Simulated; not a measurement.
Records of electronic-structure calculations.

### Electronic structure of Σ5 (210)[001] symmetric tilt boundary in Li (2200 atoms)

The cell holds 2200 atoms: 2200 Li. Cell: a = 38.610 Å, b = 39.243 Å, c = 31.394 Å, α = 90.0°, β = 90.0°, γ = 90.0°. It derives from Li (bcc). bcc Li (a = 3.51 A); two grains mirrored in (210), tilt axis [001], misorientation 53.13 deg; 11 x 5 boundary periods, 2 lattice periods a grain, two boundaries a cell, upper grain shifted by [0.727, 0.111] of the boundary cell and opened by 0 A, one atom of each pair nearer than 1.672 A removed; not relaxed, displaced by a Gaussian of 0.02 A. Regions: lower grain, 1100 atoms (1100 Li); upper grain, 1100 atoms (1100 Li). The structure's axis is c.

| Item | Value |
| --- | --- |
| method | Kohn-Sham DFT, PBE, PAW (set soft_2), localised support functions (medium) (and 3 further levels or steps) |
| program | unnamed code |
| settings of one run | cutoff 420 eV, 1×1×1 k-mesh, Fermi-Dirac occupations, smearing width 0.1 eV, threads 32, outputs asked (dos, forces, populations, stress, write_density, write_potential), repeats 1×1×1, support accuracy medium, density matrix full, support spacing 0.25706 Å, support radius 4.16499 Å |
| notes | One k-point samples the zone, so gaps and level spacings can miss the band edges. The program’s warnings: band table not solved further, support correction uncertain and symmetry auto disabled. The geometry was built by rule, was displaced at random and isn’t relaxed at this level: its force components are 0.36 eV/Å r.m.s. The host structure and its lattice constant were typed by rule, without a check against the phase diagram. Only the Γ point is sampled, in a cell whose shortest periodic width is 31 Å. |
| free energy per atom | -204.6215 eV/atom |
| density | 0.533 g/cm³ |
| pressure | -0.292 GPa |
| r.m.s. force component | 0.3579 eV/Å |
| wall time of the 4 DFT runs | 3.8 min |

419 levels are partly filled, by over 2 % (at Γ alone), as in a metal. The change to functional r2SCAN moves the forces by 16 meV/Å r.m.s. (4.4 %).

Wall times in the study that this comes from, which may hold more runs than are used here (Li, 2200 atoms, k-mesh 1×1×1), all on 1 × NVIDIA GB200 with 32 threads of Arm Neoverse V2, shared host:

| run | level | cutoff | wall time |
| --- | --- | --- | --- |
| SCF and DOS | PBE, medium-accuracy support functions | 420 eV | 58 s |
| SCF | PBE, low-accuracy support functions | 420 eV | 39 s |
| SCF | r2SCAN, medium-accuracy support functions | 500 eV | 48 s |
| SCF | PBE, high-accuracy support functions | 420 eV | 86 s |

[Hosts, paths, dates, database ids (printed as entryN), source tags and the programs' standing remarks are cut or masked in the printed files.]
